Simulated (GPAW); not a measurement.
## Ti2CS2 MXene monolayer: simulated STM images

What would a tunnelling microscope show on Ti2CS2 MXene monolayer?

Calculated with GPAW 26.7.0; GPAW, PAW setups; layer in a repeated cell with vacuum, relaxation of atoms and in-plane cell, in the first sound run; inputs show where later runs differ.

### 1. Starting point

The cell holds 5 atoms: 2 S, 2 Ti and 1 C. Cell: a = 3.100 Å, b = 3.100 Å, c = 19.909 Å, α = 90.0°, β = 90.0°, γ = 120.0°. Vacuum lies along c.

As a file:

```cif
data_structure
_symmetry_space_group_name_H-M 'P 1'
_symmetry_Int_Tables_number 1
_cell_length_a 3.1002
_cell_length_b 3.1002
_cell_length_c 19.9085
_cell_angle_alpha 90.000
_cell_angle_beta 90.000
_cell_angle_gamma 120.000
_cell_volume 165.71
loop_
_atom_site_label
_atom_site_type_symbol
_atom_site_fract_x
_atom_site_fract_y
_atom_site_fract_z
_atom_site_occupancy
S1 S 0.33333 0.66667 0.35161 1
Ti2 Ti 0.66667 0.33333 0.43856 1
C3 C 0.00000 0.00000 0.50000 1
Ti4 Ti 0.33333 0.66667 0.56144 1
S5 S 0.66667 0.33333 0.64839 1
```

### 2. Relaxation

The atoms are relaxed first, since the surface dipole, and with it the work function, follows the positions of the outer layers.

The input, run.py:

```python
import json
import numpy as np
from ase import Atoms
from ase.filters import FrechetCellFilter
from ase.optimize import BFGS
from gpaw import GPAW, PW

slab = Atoms(
    ['S', 'Ti', 'C', 'Ti', 'S'],
    positions=[
        [-0.00000, 1.78992, 7.00000],
        [1.55012, 0.89496, 8.73097],
        [0.00000, 0.00000, 9.95425],
        [-0.00000, 1.78992, 11.17752],
        [1.55012, 0.89496, 12.90849]],
    cell=[[3.10024, 0.0, 0.0], [-1.55012, 2.68489, 0.0], [0.0, 0.0, 19.9085]],
    pbc=[True, True, True])

slab.calc = GPAW(mode=PW(600), xc='PBE', kpts={'size': (12, 12, 1), 'gamma': True},
                 occupations={'name': 'fermi-dirac', 'width': 0.05}, nbands='160%',
                 convergence={'density': 1e-05}, maxiter=200,
                 symmetry={'tolerance': 1e-3}, txt='slab.txt')
result = {}
# The in-plane cell is free; stress needs a cell that repeats along all three vectors
path = []
opt = BFGS(FrechetCellFilter(slab, mask=[1, 1, 0, 0, 0, 1]), maxstep=0.2)
opt.attach(lambda: path.append((slab.get_potential_energy(), slab.positions.tolist(), slab.get_forces().tolist())))
result['relaxed'] = bool(opt.run(fmax=0.02, steps=45))
result['path'] = path
result['cell'] = slab.cell.tolist()
print('in-plane lattice', slab.cell.cellpar().round(4)[[0, 1, 5]])
energy = slab.get_potential_energy()
fermi = slab.calc.get_fermi_level()
v = slab.calc.get_electrostatic_potential().mean((0, 1)) - fermi
n = slab.calc.get_pseudo_density().mean((0, 1))
L = slab.cell[2, 2]
z = np.arange(len(v)) * L / len(v)
low, high = slab.positions[:, 2].min(), slab.positions[:, 2].max()
below, above = np.interp([low - 4.8, high + 4.8], z, v)
slopes = [np.interp(x, z, np.gradient(v, z)) for x in (low - 4.8, high + 4.8)]
eps = np.array([[slab.calc.get_eigenvalues(k, s) for k in range(len(slab.calc.get_ibz_k_points()))]
                for s in range(slab.calc.get_number_of_spins())]) - fermi
top, bottom = eps[eps < 0].max(), eps[eps > 0].min()
dipole = slab.get_dipole_moment()[2]
print(f'energy {energy:.4f} eV, Fermi level {fermi:.4f} eV, dipole {dipole:.5f} e A')
print(f'potential 4.8 A off the faces, from the Fermi level: lower {below:.4f} eV, upper {above:.4f} eV')
print(f'slope of the potential there: lower {slopes[0]:.5f}, upper {slopes[1]:.5f} eV/A')
print(f'nearest levels on the mesh: {top:.4f} and {bottom:.4f} eV')
print('magnetic moment', round(slab.get_magnetic_moment(), 3))
result.update(energy=energy, fermi=fermi, dipole=dipole, below=below, above=above, slopes=slopes, edges=[top, bottom],
              z=z.tolist(), v=v.tolist(), n=n.tolist(), positions=slab.positions.tolist(),
              forces=slab.get_forces(apply_constraint=False).tolist(), moments=slab.get_magnetic_moments().tolist())
json.dump(result, open('result.json', 'w'))
```

On the command line:

```sh
> OMP_NUM_THREADS=1 OPENBLAS_NUM_THREADS=1 python run.py
```

The program printed:

```text
Step          Energy          fmax
BFGS:    0      -35.637486        1.356703
BFGS:    1      -35.717695        1.119442
BFGS:    2      -35.833808        0.778742
BFGS:    3      -35.856092        0.637998
BFGS:    4      -35.974450        0.130411
BFGS:    5      -35.976236        0.056143
BFGS:    6      -35.976674        0.046536
BFGS:    7      -35.977394        0.040041
BFGS:    8      -35.977763        0.018902
in-plane lattice [  3.1973   3.1973 120.    ]
energy -35.9748 eV, Fermi level -0.5057 eV, dipole -0.00012 e A
potential 4.8 A off the faces, from the Fermi level: lower 6.1590 eV, upper 6.1596 eV
slope of the potential there: lower -0.00015, upper -0.00011 eV/A
nearest levels on the mesh: -0.0895 and 0.1144 eV
magnetic moment 0.0
```

Run time: 9.5 min. Hardware: 1 thread of Arm Neoverse V2, shared host; peak memory 0.39 GiB.

This step gave:

| Quantity | Value |
| --- | --- |
| dipole along the normal | -1.23e-4 e·Å |
| levels nearest the Fermi level on the mesh | -0.08955, 0.1144 eV from the Fermi level |

The electrostatic potential energy of an electron (without an applied field's), less the Fermi level, planar mean oscillates, so the rows of the table below give means over windows of 1.49 Å about each position, cut where the curve ends. Its maxima inside the range that stand out by 2 % of the span (Å: eV): 8.0: -4.35, 9.5: -5.63, 10.5: -5.63, 11.9: -4.35. Its minima: 7.2: -17.9, 8.7: -16.1, 10.0: -10.4, 11.2: -16.1, 12.7: -17.9.

The electrostatic potential energy of an electron (without an applied field's), less the Fermi level, planar mean by z; means over each step:

z (Å), electrostatic potential energy of an electron (without an applied field's), less the Fermi level, planar mean (eV) and a bar from the least value:
```
     0.74        6.2 ##############################
     2.23        6.2 ##############################
     3.72        6.2 ##############################
     5.21        5.9 ##############################
     6.70       -5.5 #########
     8.19       -9.8 #
     9.68       -8.2 ####
    11.17      -10.5 
    12.66       -9.3 ##
    14.15        5.0 ############################
    15.64        6.1 ##############################
    17.13        6.2 ##############################
    18.62        6.2 ##############################
```

Table of pseudo valence density, planar mean by z:

z (Å), pseudo valence density, planar mean (e/Å³) and a bar:
```
      4.0       0.00 
      4.5       0.00 
      5.0       0.00 
      5.5       0.01 
      6.0       0.07 ##
      6.5       0.26 ######
      7.0       0.41 ##########
      7.5       0.48 ############
      8.0       0.45 ###########
      8.5       1.09 ###########################
      9.0       1.07 ##########################
      9.5       0.49 ############
     10.0       0.50 ############
     10.5       0.53 #############
     11.0       1.21 ##############################
     11.5       0.92 #######################
     12.0       0.43 ###########
     12.5       0.46 ###########
     13.0       0.41 ##########
     13.5       0.21 #####
     14.0       0.05 #
     14.5       0.01 
     15.0       0.00 
     15.5       0.00 
     16.0       0.00
```

The relaxation lowered the energy of the cell by 0.346 eV (energies extrapolated to zero smearing; the optimiser's log prints free energies). The largest force left on a free atom is 0.019 eV/Å.

### 3. Plane waves, PBE

The work function is the vacuum plateau of the electrostatic potential less the Fermi level; a dipole layer lets the two faces have plateaus of their own.

This step: GPAW, PAW setups; slab in vacuum (GPAW 26.7.0).

The cell differs from the one that the last finished run ended in (c 19.909 → 19.525 Å).

The input, run.py:

```python
import json
import numpy as np
from ase import Atoms
from ase.dft.stm import STM
from gpaw import GPAW, PW

slab = Atoms(
    ['S', 'Ti', 'C', 'Ti', 'S'],
    positions=[
        [-0.00000, 1.84597, 7.00000],
        [1.59866, 0.92298, 8.54444],
        [0.00000, 0.00000, 9.76272],
        [-0.00000, 1.84597, 10.98098],
        [1.59866, 0.92298, 12.52542]],
    cell=[[3.19732, -0.0, 0.0], [-1.59866, 2.76896, 0.0], [0.0, 0.0, 19.5254]],
    pbc=[True, True, False])

slab.calc = GPAW(mode=PW(500), xc='PBE', kpts={'size': (12, 12, 1), 'gamma': True},
                 occupations={'name': 'fermi-dirac', 'width': 0.05}, nbands='160%',
                 convergence={'density': 1e-05}, maxiter=200,
                 poissonsolver={'dipolelayer': 'xy'},
                 symmetry={'tolerance': 1e-3}, txt='slab.txt')
result = {}
energy = slab.get_potential_energy()
fermi = slab.calc.get_fermi_level()
v = slab.calc.get_electrostatic_potential().mean((0, 1)) - fermi
n = slab.calc.get_pseudo_density().mean((0, 1))
L = slab.cell[2, 2]
z = np.arange(len(v)) * L / len(v)
low, high = slab.positions[:, 2].min(), slab.positions[:, 2].max()
below, above = np.interp([low - 4.8, high + 4.8], z, v)
slopes = [np.interp(x, z, np.gradient(v, z)) for x in (low - 4.8, high + 4.8)]
eps = np.array([[slab.calc.get_eigenvalues(k, s) for k in range(len(slab.calc.get_ibz_k_points()))]
                for s in range(slab.calc.get_number_of_spins())]) - fermi
top, bottom = eps[eps < 0].max(), eps[eps > 0].min()
dipole = slab.get_dipole_moment()[2]
print(f'energy {energy:.4f} eV, Fermi level {fermi:.4f} eV, dipole {dipole:.5f} e A')
print(f'potential 4.8 A off the faces, from the Fermi level: lower {below:.4f} eV, upper {above:.4f} eV')
print(f'slope of the potential there: lower {slopes[0]:.5f}, upper {slopes[1]:.5f} eV/A')
print(f'nearest levels on the mesh: {top:.4f} and {bottom:.4f} eV')
print('magnetic moment', round(slab.get_magnetic_moment(), 3))
result.update(energy=energy, fermi=fermi, dipole=dipole, below=below, above=above, slopes=slopes, edges=[top, bottom],
              z=z.tolist(), v=v.tolist(), n=n.tolist(), positions=slab.positions.tolist(),
              forces=slab.get_forces(apply_constraint=False).tolist(), moments=slab.get_magnetic_moments().tolist())

# Images need the states of the whole zone, up to time reversal
slab.calc = slab.calc.fixed_density(symmetry={'point_group': False}, txt='states.txt', nbands='250%',
                                    convergence={'bands': 'CBM+1.8'})
stm = STM(slab)
result['stm'] = []
for bias in [-2.0, -1.0, 1.5]:
    height = high + 3.0
    current = stm.get_averaged_current(bias, height)
    x, y, h = stm.scan(bias, current)
    i, f = divmod(height / L * stm.ldos.shape[2], 1)
    I = abs((1 - f) * stm.ldos[:, :, int(i)] + f * stm.ldos[:, :, int(i) + 1])
    print(f'bias {bias} V: mean current at 3.0 A {current:.4e}, corrugation {np.ptp(h):.4f} A')
    result['stm'].append(dict(bias=bias, current=current, h=(h - high).tolist(), I=I.tolist()))
json.dump(result, open('result.json', 'w'))
```

The program printed:

```text
energy -35.9198 eV, Fermi level -0.3950 eV, dipole 0.00034 e A
potential 4.8 A off the faces, from the Fermi level: lower 6.1633 eV, upper 6.1565 eV
slope of the potential there: lower -0.00004, upper 0.00004 eV/A
nearest levels on the mesh: -0.0895 and 0.1143 eV
magnetic moment 0.0
bias -2.0 V: mean current at 3.0 A 5.9250e-05, corrugation 0.3995 A
bias -1.0 V: mean current at 3.0 A 2.4665e-05, corrugation 0.2878 A
bias 1.5 V: mean current at 3.0 A 2.6378e-05, corrugation 0.3252 A
```

Elapsed: 4.6 min, on 1 thread; peak memory 0.64 GiB.

Numbers from this step:

```
dipole along the normal                    : 3.45e-4 e·Å
levels nearest the Fermi level on the mesh : -0.08952, 0.1143 eV from the Fermi level
upper work function                        : 6.156 eV
lower work function                        : 6.163 eV
corrugation -2                             : 0.3995 Å
corrugation -1                             : 0.2878 Å
corrugation 1.5                            : 0.3252 Å
```

The electrostatic potential energy of an electron (without an applied field's), less the Fermi level, planar mean oscillates, so the rows of the table below give means over windows of 1.58 Å about each position, cut where the curve ends. Its maxima inside the range that stand out by 2 % of the span (Å: eV): 7.7: -4.31, 9.3: -5.59, 10.2: -5.60, 11.8: -4.31. Its minima: 7.0: -17.8, 8.6: -16.1, 9.8: -10.4, 11.0: -16.1, 12.6: -17.8.

Table of electrostatic potential energy of an electron (without an applied field's), less the Fermi level, planar mean by z; means over each step:

z (Å), electrostatic potential energy of an electron (without an applied field's), less the Fermi level, planar mean (eV) and a bar from the least value:
```
     0.79        6.2 ##############################
     2.37        6.2 ##############################
     3.95        6.2 ##############################
     5.53        5.0 ############################
     7.11       -9.1 ##
     8.69      -10.3 
    10.27       -9.8 #
    11.85      -10.3 
    13.43        0.3 ###################
    15.01        6.1 ##############################
    16.59        6.2 ##############################
    18.17        6.2 ##############################
```

The pseudo valence density, planar mean by z:

```csv
z (Å),"pseudo valence density, planar mean (e/Å³)"
3.5,4.3e-5
4.0,2.1e-4
4.5,9.9e-4
5.0,0.00484
5.5,0.0252
6.0,0.118
6.5,0.357
7.0,0.401
7.5,0.462
8.0,0.563
8.5,1.34
9.0,0.738
9.5,0.488
10.0,0.489
10.5,0.703
11.0,1.36
11.5,0.602
12.0,0.457
12.5,0.403
13.0,0.366
13.5,0.128
14.0,0.0271
14.5,0.00520
15.0,0.00109
15.5,2.2e-4
16.0,4.6e-5
```

Tip height over the top atom over a1 and a2. Sample bias -2 V, constant current at the mean current 3.0 Å over the top atom.

Ten even steps from '0' (2.77 Å) to '9' (3.17 Å):
```
222334445544433222
222233333333322222
332222222222223333
433221111122334444
443210000123445555
543210001234566666
643210012346677776
653210123567778777
653211235677888877
643222346788999887
643223467789999877
543234567899999876
432234677899998776
432345678899988765
322345677888877654
222345677787776543
222345667777665432
222344566666544322
```
Columns: a1 from 0 to 0.944; rows upwards: a2 from 0 to 0.944.

Local density of states summed over the bias window over a1 and a2. Sample bias -2 V, constant height 3.0 Å over the top atom.

Ten even steps from '_' (0.35 × 1e-4 arbitrary) to '@' (1.06 × 1e-4 arbitrary):
```
..........::::::::::::::::..........
....................................
....................................
::......______________......::::::::
::::....____________....::::--------
--::....__________....::--==========
--::....________....::--==++++++++==
==::....______....::==++****##****++
==::....____....::==++**##%%%%##**++
==::....__....::==++**%%%%@@%%%%**++
--::........::--++**%%@@@@@@@@%%**++
--::......::--==**##%%@@@@@@%%##**==
::........::==++**%%@@@@@@@@%%**++==
::......::--==++##%%%%@@%%%%##++==--
........::--==++**##%%%%##**++==--::
........::--==++**********++==--::..
........::--====++++++++====--::....
__......::::----======----::::......
```
Columns: a1 from 0 to 0.944; rows upwards: a2 from 0 to 0.944.

Tip height over the top atom over a1 and a2. Sample bias -1 V, constant current at the mean current 3.0 Å over the top atom.

Ten even steps from '_' (2.85 Å) to '@' (3.13 Å):
```
::::::::----============----::::::::
::::::::::::::------::::::::::::::::
--::::::::............::::::::------
----::::....______....::::----======
==--::....________....::--==++++++++
++==::..__________..::==++++******++
++==--..________..--==++**########**
++==--..______..--==++**####%%####**
**==--........--==**####%%%%%%%%####
++==::......::==++##%%%%@@@@@@%%%%##
++==::::::::==++**##%%@@@@@@@@%%##**
++--::::::--++**##%%@@@@@@@@@@%%##**
==--::::--==++####%%@@@@@@@@%%####++
--::::::--++**##%%%%@@@@@@%%%%##**++
--::::--==++**####%%%%%%%%####**++==
::::::--==++**######%%######**++==--
::::::--==++++****####****++++==--::
..::::----==++++++**++++++==----::::
```
Columns: a1 from 0 to 0.944; rows upwards: a2 from 0 to 0.944.

Local density of states summed over the bias window over a1 and a2. Sample bias -1 V, constant height 3.0 Å over the top atom.

Ten even steps from '0' (1.76 × 1e-5 arbitrary) to '9' (3.75 × 1e-5 arbitrary):
```
111122223322221111
111111111111111111
111111111111111111
221100000001122222
221100000011223333
321100000112344444
321100001123455554
431100011345667665
431100113456788765
421101124578898875
321111235689999865
321112346789998764
221122456899998654
211123457889887543
111123456788765432
111123456676654321
111123445555443211
111122334443322111
```
Columns: a1 from 0 to 0.944; rows upwards: a2 from 0 to 0.944.

Tip height over the top atom over a1 and a2. Sample bias 1.5 V, constant current at the mean current 3.0 Å over the top atom.

Ten even steps from '0' (2.80 Å) to '9' (3.13 Å):
```
555554444444455555
554443333333444555
554332222223345555
554321111123455666
543210000123456666
643210001234667776
643210012346777777
643210123467788877
643211234678888887
643222346788999887
643333467889999887
644344677899999877
554455678899998876
554556778899988776
555566778888887766
555566777888777665
555566677777766655
555555666666655555
```
Columns: a1 from 0 to 0.944; rows upwards: a2 from 0 to 0.944.

Local density of states summed over the bias window over a1 and a2. Sample bias 1.5 V, constant height 3.0 Å over the top atom.

Ten even steps from '0' (1.76 × 1e-5 arbitrary) to '9' (3.82 × 1e-5 arbitrary):
```
333333333333333333
333222222222223333
332211111111223333
332110000011233444
432100000012344444
432100000123445554
432100001234566665
432100012345677765
432100123457788775
432111234578898875
432112345789999875
432223456789998765
432234467899998764
333334567889887654
333344567788776544
333344566777665443
333344455555544433
333334444444443333
```
Columns: a1 from 0 to 0.944; rows upwards: a2 from 0 to 0.944.

The potential is flat to 4.4e-5 eV/Å where it is read, so the vacuum is wide enough.

### 4. Outcome

```json
{
  "work function, upper and lower face": "6.156 and 6.163 eV",
  "dipole along the normal": "3.4e-4 e Å",
  "corrugation at -2 V": "0.400 Å",
  "corrugation at -1 V": "0.288 Å",
  "corrugation at 1.5 V": "0.325 Å"
}
```

What this shows: The corrugation at constant current is largest at -2 V, where the tip height varies by 0.40 Å over the cell. Negative sample bias images filled states, positive bias empty ones. The images are of Tersoff-Hamann type: an s-wave tip, no tip-sample forces, heights closer than in a microscope. The starting lattice was a guess from atomic radii; the relaxation moved it by 3 %. The small printed dipole stands for a step of -7.1 meV from the lower to the upper face, and the probes find -6.9 meV; values this small are near the numerical noise of both. The runs had no spin polarisation, so a magnetic state, which thin layers of d-metal atoms can have, wasn't tested. The layer's cell and atoms come from the relaxation; spin-orbit coupling and temperature are left out.

[Logs are printed without paths, hosts, clocks, repeated set-up lines and the standing remarks that a program may print on its own settings, such as how far it seeks lower states.]

[Hosts, paths, dates, database ids (printed as entryN), source tags and the programs' standing remarks are cut or masked in the printed files.]
